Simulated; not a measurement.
**1T-PbI2 monolayer in a perpendicular field**

What dipole does a perpendicular field induce in the 1T-PbI2 monolayer, and does the gap follow? A positive field points along +c.

Main program and level: unnamed code; plane-wave DFT, PBE-D3(BJ), built-in PAW.

## (1) Set-up

The cell holds 3 atoms: 2 I and 1 Pb. Cell: a = 4.660 Å, b = 4.660 Å, c = 34.589 Å, α = 90.0°, β = 90.0°, γ = 120.0°. Vacuum lies along c.

## (2) Relaxation

The starting cell is a guess, so the in-plane lattice and the atoms are relaxed first, with the slab cut off from its images along the normal.

Contents of input.yaml:

```yaml
crystal:
  lattice:
    - [4.66, 0.0, 0.0]
    - [-2.33, 4.0356783816, 0.0]
    - [0.0, 0.0, 34.5888543835]
  atoms:
    - { symbol: I, position: [0.6666666667, 0.3333333333, 0.4741411733] }
    - { symbol: Pb, position: [0.0, 0.0, 0.5] }
    - { symbol: I, position: [0.3333333333, 0.6666666667, 0.5258588267] }
  periodic: [true, true, false]
kpoints:
  mp_grid: { grid: [12, 12, 1] }
hamiltonian:
  xc: pbe
  dispersion: d3bj
scf:
  occupations: { method: fermi_dirac, width: 0.05 }
  convergence: { dr2_threshold: 1.0e-09 }
relax:
  f_tol: 0.004
  max_steps: 90
  cell: {}
output:
  write_potential: true
  write_density: true
  volumetric_format: npy
```

The run is started by

```sh
$ dft run input.yaml --threads 2 --pin off --max-ram 3072MiB --backend cpu --events-out ev --progress --plain --runs-dir out
```

The runs that follow: single point, field 0; single point, field 0.1 V/Å; single point, field -0.1 V/Å; response, atoms held. Settings of the main run: cutoff 420 eV, 12×12×1 k-mesh, smearing width 0.02585 eV, 1 layers, stack 1T-PbI2 monolayer.

**Question.** What will these runs give for the gap without field; and equivalent conductor thickness, atoms held?

The induced dipole equals that of a perfect conductor 5.72 Å thick, while the outer atoms lie 3.81 Å apart; an out-of-plane ε follows only once a thickness t is chosen, by 1 − 1/ε = 5.72 Å / t. The gap stays within 0.01 eV of 2.59 eV over the fields run, up to 0.1 V/Å in size. Semilocal functionals give gaps that are too small, and excitons are not included.

* gap without field: 2.59 eV
* ionisation energy, upper face: 6.33 eV
* electron affinity, upper face: 3.74 eV
* equivalent conductor thickness, atoms held: 5.72 Å

Spin-orbit coupling is left out, which matters for the bands of elements this heavy.

Measured cost of this study's runs, whether or not they are used above (PBE-D3(BJ), PbI2, 3 atoms, k-mesh 12×12×1, cutoff 420 eV), all on 2 threads of Arm Neoverse V2, shared host:

| run | runs | wall time |
| --- | --- | --- |
| cell relaxation | 1 | 2.1 min |
| SCF, bands and DOS | 1 | 26 s |
| SCF and bands | 2 | 26 s each |

[Logs are printed without paths, hosts, clocks, repeated set-up lines and the standing remarks that a program may print on its own settings, such as how far it seeks lower states.]

[Hosts, paths, dates, database ids (printed as entryN), source tags and the programs' standing remarks are cut or masked in the printed files.]

[Maps of the electrostatic potential energy from the program leave out the sawtooth potential of an applied field or a dipole correction, so their vacuum need not be flat; planar profiles and work functions include it.]
